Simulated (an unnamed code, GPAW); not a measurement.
# 1T-CaI2 bilayer, AB in an electric field

Aim: the dipole that a field along the normal induces in 1T-CaI2 bilayer, AB.

Program: GPAW 26.7.0 and the unnamed code. Level of theory: unnamed-code plane waves; layer without images along its normal, relaxation of atoms and in-plane cell, with D3(BJ) dispersion, in the first sound run; inputs show where later runs differ. Results are calculated unless marked as measured.

This is a report of a sequence of runs, with most program output left out.

## Step 1: Set-up

The cell holds 6 atoms: 4 I and 2 Ca. Its edges and angles: a = 4.550 Å, b = 4.550 Å, c = 25.747 Å, α = 90.0°, β = 90.0°, γ = 120.0°. Regions: layer 1: 1T-CaI2, 3 atoms (2 I and 1 Ca); layer 2: 1T-CaI2, 3 atoms (2 I and 1 Ca). Vacuum lies along c.

## Step 2: Relaxing the atoms

Forces are removed first; all later runs use this geometry.

input.yaml reads:

```yaml
crystal:
  lattice:
    - [4.55, 0.0, 0.0]
    - [-2.275, 3.9404155872, 0.0]
    - [0.0, 0.0, 25.7471893618]
  atoms:
    - { symbol: I, position: [0.6666666667, 0.3333333333, 0.3107135263] }
    - { symbol: Ca, position: [0.0, 0.0, 0.3733144308] }
    - { symbol: I, position: [0.3333333333, 0.6666666667, 0.4359153352] }
    - { symbol: I, position: [0.0, 0.0, 0.5640846648] }
    - { symbol: Ca, position: [0.3333333333, 0.6666666667, 0.6266855692] }
    - { symbol: I, position: [0.6666666667, 0.3333333333, 0.6892864737] }
  periodic: [true, true, false]
kpoints:
  mp_grid: { grid: [9, 9, 1] }
hamiltonian:
  xc: pbe
  dispersion: d3bj
scf:
  occupations: { method: fermi_dirac, width: 0.05 }
relax:
  f_tol: 0.01
  max_steps: 90
  cell: {}
```

Run with:

```console
$ dft run input.yaml --threads 4 --pin off --max-ram 8192MiB --backend cpu --events-out ev --progress --plain --runs-dir out
```

It took 33 s on 4 threads of Intel Xeon Platinum 8488C (Sapphire Rapids), shared host; peak memory 1.5 GiB; 2.1 min of CPU time.

Step by step:

| step | energy less that of the first step (eV) | largest force component (eV/Å) | volume (Å³) |
| --- | --- | --- | --- |
| 1 | 0.0000 | 0.4538 | 776.22 |
| 2 | -0.0827 | 0.2912 | 762.73 |
| 3 | -0.1272 | 0.0389 | 756.03 |
| 4 | -0.1328 | 0.0048 | 750.32 |
| 5 | -0.1354 | 0.0132 | 743.43 |
| 6 | -0.1364 | 0.0070 | 738.59 |
| 7* | -0.1354 | 0.0070 | 738.59 |

Relaxation steps marked * repeat the geometry before them on a plane-wave basis chosen anew for their cell, so energy and pressure can jump there.

The run keeps the 12 symmetry operations that it works with, so distortions that break them were not tested.

| cell as run | before | after | change |
| --- | --- | --- | --- |
| a (Å) | 4.550 | 4.438 | -2.5 % |
| b (Å) | 4.550 | 4.438 | -2.5 % |

The atoms that moved most (Å, along periodic axes as changes of fractional coordinates times the final cell, across vacuum about the mean position):

| atom | dx | dy | dz | length |
| --- | --- | --- | --- | --- |
| I6 | 0.000 | 0.000 | 0.409 | 0.409 |
| I1 | 0.000 | 0.000 | -0.409 | 0.409 |
| Ca2 | 0.000 | 0.000 | -0.230 | 0.230 |
| Ca5 | 0.000 | 0.000 | 0.230 | 0.230 |
| I4 | 0.000 | 0.000 | 0.058 | 0.058 |
| I3 | 0.000 | 0.000 | -0.058 | 0.058 |

Final coordinates:

```xyz
6
Lattice="4.4383 0.0000 0.0000 -2.2192 3.8437 0.0000 0.0000 0.0000 43.2944" Properties=species:S:1:pos:R:3
I     2.2192    1.2812    7.5912
Ca    0.0000    0.0000    9.3817
I     0.0000    2.5625   11.1655
I     0.0000    0.0000   14.5817
Ca    0.0000    2.5625   16.3655
I     2.2192    1.2812   18.1560
```

This step gave:

```
free energy         : -33696.6865 eV
gap by band count   : 3.682 eV
symmetry operations : 12
```

The relaxation lowered the energy of the cell by 0.135 eV.

## Step 3: The slab's potential

With the geometry fixed, the planar mean of the potential gives the vacuum level on each side.

This step: GPAW, PAW setups; slab in vacuum (GPAW 26.7.0).

The cell differs from the one that the last finished run ended in (c 43.294 → 26.565 Å).

run.py reads:

```python
import json
import numpy as np
from ase import Atoms
from gpaw import GPAW, PW

slab = Atoms(
    ['I', 'Ca', 'I', 'I', 'Ca', 'I'],
    positions=[
        [2.21916, 1.28124, 8.00000],
        [-0.00000, -0.00000, 9.79043],
        [0.00000, 2.56247, 11.57429],
        [-0.00000, 0.00000, 14.99043],
        [0.00000, 2.56247, 16.77429],
        [2.21916, 1.28124, 18.56472]],
    cell=[[4.43833, -0.0, 0.0], [-2.21916, 3.84371, -0.0], [0.0, -0.0, 26.5647]],
    pbc=[True, True, False])

slab.calc = GPAW(mode=PW(400), xc='PBE', kpts={'size': (9, 9, 1), 'gamma': True},
                 occupations={'name': 'fermi-dirac', 'width': 0.05}, nbands='140%',
                 convergence={'density': 1e-05}, maxiter=200,
                 poissonsolver={'dipolelayer': 'xy'},
                 symmetry={'tolerance': 1e-3}, txt='slab.txt')
result = {}
energy = slab.get_potential_energy()
fermi = slab.calc.get_fermi_level()
v = slab.calc.get_electrostatic_potential().mean((0, 1)) - fermi
n = slab.calc.get_pseudo_density().mean((0, 1))
L = slab.cell[2, 2]
z = np.arange(len(v)) * L / len(v)
low, high = slab.positions[:, 2].min(), slab.positions[:, 2].max()
below, above = np.interp([low - 5.8, high + 5.8], z, v)
slopes = [np.interp(x, z, np.gradient(v, z)) for x in (low - 5.8, high + 5.8)]
eps = np.array([[slab.calc.get_eigenvalues(k, s) for k in range(len(slab.calc.get_ibz_k_points()))]
                for s in range(slab.calc.get_number_of_spins())]) - fermi
top, bottom = eps[eps < 0].max(), eps[eps > 0].min()
dipole = slab.get_dipole_moment()[2]
print(f'energy {energy:.4f} eV, Fermi level {fermi:.4f} eV, dipole {dipole:.5f} e A')
print(f'potential 5.8 A off the faces, from the Fermi level: lower {below:.4f} eV, upper {above:.4f} eV')
print(f'slope of the potential there: lower {slopes[0]:.5f}, upper {slopes[1]:.5f} eV/A')
print(f'nearest levels on the mesh: {top:.4f} and {bottom:.4f} eV')
print('magnetic moment', round(slab.get_magnetic_moment(), 3))
result.update(energy=energy, fermi=fermi, dipole=dipole, below=below, above=above, slopes=slopes, edges=[top, bottom],
              z=z.tolist(), v=v.tolist(), n=n.tolist(), positions=slab.positions.tolist(),
              forces=slab.get_forces(apply_constraint=False).tolist(), moments=slab.get_magnetic_moments().tolist())
json.dump(result, open('result.json', 'w'))
```

Run with:

```console
$ OMP_NUM_THREADS=1 OPENBLAS_NUM_THREADS=1 python run.py
```

This step gave:

```
dipole along the normal                    : 4.69e-4 e·Å
levels nearest the Fermi level on the mesh : -2.381, 1.312 eV from the Fermi level
upper work function                        : 4.246 eV
lower work function                        : 4.246 eV
upper ionisation energy                    : 6.627 eV
```

The electrostatic potential energy of an electron (without an applied field's), less the Fermi level, planar mean oscillates, so the rows of the table below give means over windows of 1 Å about each position, cut where the curve ends. Its maxima inside the range that stand out by 2 % of the span (Å: eV): 8.9: -2.53, 10.6: -2.57, 13.3: 3.64, 15.9: -2.57, 17.6: -2.52. Its minima: 8.0: -13.1, 9.8: -8.88, 11.6: -13.2, 15.0: -13.2, 16.8: -8.88, 18.6: -13.1.

Electrostatic potential energy of an electron (without an applied field's), less the Fermi level, planar mean against z; means over each step:

| z (Å) | electrostatic potential energy of an electron (without an applied field's), less the Fermi level, planar mean (eV) |
| --- | --- |
| 0 | 4.25 |
| 1 | 4.25 |
| 2 | 4.25 |
| 3 | 4.25 |
| 4 | 4.25 |
| 5 | 4.24 |
| 6 | 4.07 |
| 7 | 1.00 |
| 8 | -10.1 |
| 9 | -3.97 |
| 10 | -6.56 |
| 11 | -6.41 |
| 12 | -6.46 |
| 13 | 3.06 |
| 14 | 0.839 |
| 15 | -10.2 |
| 16 | -4.05 |
| 17 | -6.49 |
| 18 | -6.45 |
| 19 | -6.28 |
| 20 | 3.29 |
| 21 | 4.20 |
| 22 | 4.24 |
| 23 | 4.25 |
| 24 | 4.25 |
| 25 | 4.25 |
| 26 | 4.25 |

The pseudo valence density, planar mean oscillates, so the rows of the table below give means over windows of 1 Å about each position, cut where the curve ends. Its maxima inside the range that stand out by 2 % of the span (Å: e/Å³): 7.4: 0.223, 8.5: 0.253, 9.8: 0.568, 11.1: 0.253, 12.1: 0.227, 14.5: 0.227, 15.5: 0.253, 16.8: 0.568, 18.1: 0.253, 19.1: 0.223. Its minima: 8.1: 0.125, 8.9: 0.198, 10.6: 0.199, 11.7: 0.130, 13.4: 0.0309, 14.9: 0.130, 15.9: 0.199, 17.6: 0.198, 18.5: 0.125.

Table of pseudo valence density, planar mean by z; means over each step:

| z (Å) | pseudo valence density, planar mean (e/Å³) |
| --- | --- |
| 4 | 2.2e-5 |
| 5 | 4.5e-4 |
| 6 | 0.00931 |
| 7 | 0.115 |
| 8 | 0.181 |
| 9 | 0.255 |
| 10 | 0.411 |
| 11 | 0.212 |
| 12 | 0.175 |
| 13 | 0.0556 |
| 14 | 0.120 |
| 15 | 0.182 |
| 16 | 0.259 |
| 17 | 0.407 |
| 18 | 0.211 |
| 19 | 0.174 |
| 20 | 0.0450 |
| 21 | 0.00255 |
| 22 | 1.2e-4 |
| 23 | 6.0e-6 |

Force by atom:

| atom | x (eV/Å) | y (eV/Å) | z (eV/Å) | size |
| --- | --- | --- | --- | --- |
| I1 | 0.0000 | 0.0000 | -0.0986 | 0.0986 |
| Ca2 | 0.0000 | 0.0000 | -0.0361 | 0.0361 |
| I3 | 0.0000 | 0.0000 | 0.0025 | 0.0025 |
| I4 | 0.0000 | 0.0000 | -0.0024 | 0.0024 |
| Ca5 | 0.0000 | 0.0000 | 0.0361 | 0.0361 |
| I6 | 0.0000 | 0.0000 | 0.0985 | 0.0985 |

The layer is gapped, so the Fermi level lies somewhere inside the gap, set by smearing and numerics, and these work functions are no property of the material; the band edges below the vacuum level are. The potential is flat to 4.8e-5 eV/Å where it is read, so the vacuum is wide enough. The geometry is the other program's minimum (found with a dispersion term); here the largest force on a free atom is 0.099 eV/Å.

## Step 4: In a field

A uniform field along the normal polarises the slab; the atoms stay fixed, so this is the electronic response alone.

run.py: that of step 3 with these lines changed.

```diff
@@ -4,2 +4,3 @@
 from gpaw import GPAW, PW
+from gpaw.external import ConstantElectricField
 
@@ -21,2 +22,3 @@
                  poissonsolver={'dipolelayer': 'xy'},
+                 external=ConstantElectricField(-0.2, [0, 0, 1]),
                  symmetry={'tolerance': 1e-3}, txt='slab.txt')
```

Numbers from this step:

```
dipole along the normal                                         : -0.1931 e·Å
levels nearest the Fermi level on the mesh                      : -1.886, 1.516 eV from the Fermi level
potential below the slab, the applied field's own ramp left out : 3.552 eV from the Fermi level
potential above the slab, the applied field's own ramp left out : 5.600 eV from the Fermi level
```

The electrostatic potential energy of an electron (without an applied field's), less the Fermi level, planar mean oscillates, so the rows of the table below give means over windows of 1 Å about each position, cut where the curve ends. Its maxima inside the range that stand out by 2 % of the span (Å: eV): 8.9: -2.83, 10.6: -2.63, 13.3: 3.96, 15.9: -1.86, 17.6: -1.57, 24.5: 5.60. Its minima: 8.0: -13.5, 9.8: -9.06, 11.6: -13.1, 15.0: -12.6, 16.8: -8.04, 18.6: -11.9.

Table of electrostatic potential energy of an electron (without an applied field's), less the Fermi level, planar mean by z; means over each step:

| z (Å) | electrostatic potential energy of an electron (without an applied field's), less the Fermi level, planar mean (eV) |
| --- | --- |
| 0 | 3.93 |
| 1 | 3.55 |
| 2 | 3.55 |
| 3 | 3.55 |
| 4 | 3.55 |
| 5 | 3.54 |
| 6 | 3.39 |
| 7 | 0.384 |
| 8 | -10.6 |
| 9 | -4.26 |
| 10 | -6.71 |
| 11 | -6.40 |
| 12 | -6.28 |
| 13 | 3.37 |
| 14 | 1.24 |
| 15 | -9.61 |
| 16 | -3.33 |
| 17 | -5.62 |
| 18 | -5.43 |
| 19 | -5.08 |
| 20 | 4.61 |
| 21 | 5.55 |
| 22 | 5.60 |
| 23 | 5.60 |
| 24 | 5.60 |
| 25 | 5.60 |
| 26 | 5.50 |

Force by atom:

| atom | x (eV/Å) | y (eV/Å) | z (eV/Å) | size |
| --- | --- | --- | --- | --- |
| I1 | 0.000 | 0.000 | -0.055 | 0.055 |
| Ca2 | 0.000 | 0.000 | -0.125 | 0.125 |
| I3 | 0.000 | 0.000 | 0.048 | 0.048 |
| I4 | 0.000 | 0.000 | 0.041 | 0.041 |
| Ca5 | 0.000 | 0.000 | -0.053 | 0.053 |
| I6 | 0.000 | 0.000 | 0.145 | 0.145 |

The dipole is now -0.193 e Å, against 4.7e-4 in the run without a field.

## Step 5: Field on

run.py: that of step 4 with these lines changed.

```diff
@@ -22,3 +22,3 @@
                  poissonsolver={'dipolelayer': 'xy'},
-                 external=ConstantElectricField(-0.2, [0, 0, 1]),
+                 external=ConstantElectricField(-0.1, [0, 0, 1]),
                  symmetry={'tolerance': 1e-3}, txt='slab.txt')
```

Numbers from this step:

```
dipole along the normal                                         : -0.09655 e·Å
levels nearest the Fermi level on the mesh                      : -1.987, 1.595 eV from the Fermi level
potential below the slab, the applied field's own ramp left out : 4.060 eV from the Fermi level
potential above the slab, the applied field's own ramp left out : 5.084 eV from the Fermi level
```

The electrostatic potential energy of an electron (without an applied field's), less the Fermi level, planar mean oscillates, so the rows of the table below give means over windows of 1 Å about each position, cut where the curve ends. Its maxima inside the range that stand out by 2 % of the span (Å: eV): 8.9: -2.52, 10.6: -2.44, 13.3: 3.96, 15.9: -2.05, 17.6: -1.88. Its minima: 8.0: -13.1, 9.8: -8.81, 11.6: -13.0, 15.0: -12.8, 16.8: -8.30, 18.6: -12.3.

The electrostatic potential energy of an electron (without an applied field's), less the Fermi level, planar mean by z; means over each step:

| z (Å) | electrostatic potential energy of an electron (without an applied field's), less the Fermi level, planar mean (eV) |
| --- | --- |
| 0 | 4.25 |
| 1 | 4.06 |
| 2 | 4.06 |
| 3 | 4.06 |
| 4 | 4.06 |
| 5 | 4.05 |
| 6 | 3.89 |
| 7 | 0.855 |
| 8 | -10.2 |
| 9 | -3.95 |
| 10 | -6.48 |
| 11 | -6.25 |
| 12 | -6.21 |
| 13 | 3.38 |
| 14 | 1.20 |
| 15 | -9.72 |
| 16 | -3.53 |
| 17 | -5.89 |
| 18 | -5.78 |
| 19 | -5.52 |
| 20 | 4.11 |
| 21 | 5.03 |
| 22 | 5.08 |
| 23 | 5.08 |
| 24 | 5.08 |
| 25 | 5.08 |
| 26 | 5.03 |

Force by atom:

| atom | x (eV/Å) | y (eV/Å) | z (eV/Å) | size |
| --- | --- | --- | --- | --- |
| I1 | 0.000 | 0.000 | -0.076 | 0.076 |
| Ca2 | 0.000 | 0.000 | -0.081 | 0.081 |
| I3 | 0.000 | 0.000 | 0.025 | 0.025 |
| I4 | 0.000 | 0.000 | 0.020 | 0.020 |
| Ca5 | 0.000 | 0.000 | -0.009 | 0.009 |
| I6 | 0.000 | 0.000 | 0.121 | 0.121 |

The dipole is now -0.0965 e Å, against 4.7e-4 in the run without a field.

## Step 6: Field on

run.py: that of step 5 with these lines changed.

```diff
@@ -22,3 +22,3 @@
                  poissonsolver={'dipolelayer': 'xy'},
-                 external=ConstantElectricField(-0.1, [0, 0, 1]),
+                 external=ConstantElectricField(-0.05, [0, 0, 1]),
                  symmetry={'tolerance': 1e-3}, txt='slab.txt')
```

The electrostatic potential energy of an electron (without an applied field's), less the Fermi level, planar mean oscillates, so the rows of the table below give means over windows of 1 Å about each position, cut where the curve ends. Its maxima inside the range that stand out by 2 % of the span (Å: eV): 8.9: -2.33, 10.6: -2.32, 13.3: 3.99, 15.9: -2.13, 17.6: -2.02. Its minima: 8.0: -12.9, 9.8: -8.66, 11.6: -12.9, 15.0: -12.8, 16.8: -8.40, 18.6: -12.5.

Table of electrostatic potential energy of an electron (without an applied field's), less the Fermi level, planar mean by z; means over each step:

| z (Å) | electrostatic potential energy of an electron (without an applied field's), less the Fermi level, planar mean (eV) |
| --- | --- |
| 0 | 4.44 |
| 1 | 4.34 |
| 2 | 4.34 |
| 3 | 4.34 |
| 4 | 4.34 |
| 5 | 4.33 |
| 6 | 4.17 |
| 7 | 1.11 |
| 8 | -9.96 |
| 9 | -3.77 |
| 10 | -6.34 |
| 11 | -6.14 |
| 12 | -6.15 |
| 13 | 3.40 |
| 14 | 1.20 |
| 15 | -9.76 |
| 16 | -3.61 |
| 17 | -6.00 |
| 18 | -5.93 |
| 19 | -5.71 |
| 20 | 3.89 |
| 21 | 4.80 |
| 22 | 4.85 |
| 23 | 4.85 |
| 24 | 4.85 |
| 25 | 4.85 |
| 26 | 4.83 |

## Step 7: In a field

run.py: that of step 6 with these lines changed.

```diff
@@ -22,3 +22,3 @@
                  poissonsolver={'dipolelayer': 'xy'},
-                 external=ConstantElectricField(-0.05, [0, 0, 1]),
+                 external=ConstantElectricField(0.05, [0, 0, 1]),
                  symmetry={'tolerance': 1e-3}, txt='slab.txt')
```

The electrostatic potential energy of an electron (without an applied field's), less the Fermi level, planar mean oscillates, so the rows of the table below give means over windows of 1 Å about each position, cut where the curve ends. Its maxima inside the range that stand out by 2 % of the span (Å: eV): 8.9: -2.02, 10.6: -2.13, 13.3: 3.99, 15.9: -2.32, 17.6: -2.33. Its minima: 8.0: -12.5, 9.8: -8.40, 11.6: -12.8, 15.0: -12.9, 16.8: -8.66, 18.6: -12.9.

Electrostatic potential energy of an electron (without an applied field's), less the Fermi level, planar mean against z; means over each step:

| z (Å) | electrostatic potential energy of an electron (without an applied field's), less the Fermi level, planar mean (eV) |
| --- | --- |
| 0 | 4.76 |
| 1 | 4.85 |
| 2 | 4.85 |
| 3 | 4.85 |
| 4 | 4.85 |
| 5 | 4.84 |
| 6 | 4.67 |
| 7 | 1.59 |
| 8 | -9.56 |
| 9 | -3.46 |
| 10 | -6.10 |
| 11 | -5.98 |
| 12 | -6.07 |
| 13 | 3.42 |
| 14 | 1.17 |
| 15 | -9.87 |
| 16 | -3.80 |
| 17 | -6.27 |
| 18 | -6.28 |
| 19 | -6.15 |
| 20 | 3.40 |
| 21 | 4.29 |
| 22 | 4.34 |
| 23 | 4.34 |
| 24 | 4.34 |
| 25 | 4.34 |
| 26 | 4.37 |

## Step 8: Field on

run.py: that of step 7 with these lines changed.

```diff
@@ -22,3 +22,3 @@
                  poissonsolver={'dipolelayer': 'xy'},
-                 external=ConstantElectricField(0.05, [0, 0, 1]),
+                 external=ConstantElectricField(0.1, [0, 0, 1]),
                  symmetry={'tolerance': 1e-3}, txt='slab.txt')
```

The dipole is now 0.0965 e Å, against 4.7e-4 in the run without a field.

(Continued in part 2 of 2.)

[Logs are printed without paths, hosts, clocks, repeated set-up lines and the standing remarks that a program may print on its own settings, such as how far it seeks lower states.]

[Hosts, paths, dates, database ids (printed as entryN), source tags and the programs' standing remarks are cut or masked in the printed files.]
